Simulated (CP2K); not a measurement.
Consider 1,4-dioxane at its PBE geometry (Å).

```xyz
14

C     1.2656    0.5351   -0.0129
C     0.9395   -0.8545    0.5125
O    -0.1762   -1.4577   -0.1815
C    -1.0998   -0.4674   -0.6811
C    -1.1072    0.7876    0.1770
O     0.1721    1.4595    0.1727
H     2.1270    0.9513    0.5296
H     1.5309    0.4828   -1.0844
H     1.7990   -1.5251    0.3700
H     0.7222   -0.8036    1.5946
H    -0.8450   -0.2101   -1.7253
H    -2.0952   -0.9348   -0.6799
H    -1.8435    1.5092   -0.2046
H    -1.3895    0.5275    1.2133
```

Method: CP2K XAS_TDP, all-electron GAPW, PBEh(45%), aug-cc-pVDZ, TDA, no relativity.

Question: Predict the bright core excitations at the C K edge.

Leading lines: C1 285.12 eV. The leading line of an atom is its first one with 35 % of the strongest within 2.5 eV of its lowest line over the strength cut. 

The first six lines of each atom computed with a strength over 0.0015:

| atom | energy (eV) | states | strength, one atom |
| --- | --- | --- | --- |
| C1 (bonded to C, O and 2 H), 4 alike | 285.12 | 1 | 0.0248 |
|  | 285.53 | 1 | 0.0209 |
|  | 285.75 | 1 | 0.0213 |
|  | 286.60 | 1 | 0.0021 |
|  | 286.88 | 1 | 0.0047 |
|  | 287.50 | 1 | 0.0083 |

Lines are vertical, at one geometry, with no vibrational structure. Without a correction of the core level, line positions, and the gaps between valence and Rydberg lines, follow the share of exact exchange. At this level such K lines come out 3 to 6 eV under measured ones. These values hold no scalar relativity, about 0.1 eV for C 1s. Rydberg lines, and the discretised continuum above threshold, depend on the basis and the box.

Run time: 54 s on 4 threads of Arm Neoverse V1, shared host (CP2K, core-level spectrum, PBEh(45%), all-electron, C4H8O2, 14 atoms, basis aug-cc-pVDZ).

[Banner, clock and machine lines of the logs are left out without a mark of their own.]

[Logs are printed without paths, hosts, clocks, repeated set-up lines and the standing remarks that a program may print on its own settings, such as how far it seeks lower states.]

[Hosts, paths, dates, database ids (printed as entryN), source tags and the programs' standing remarks are cut or masked in the printed files.]
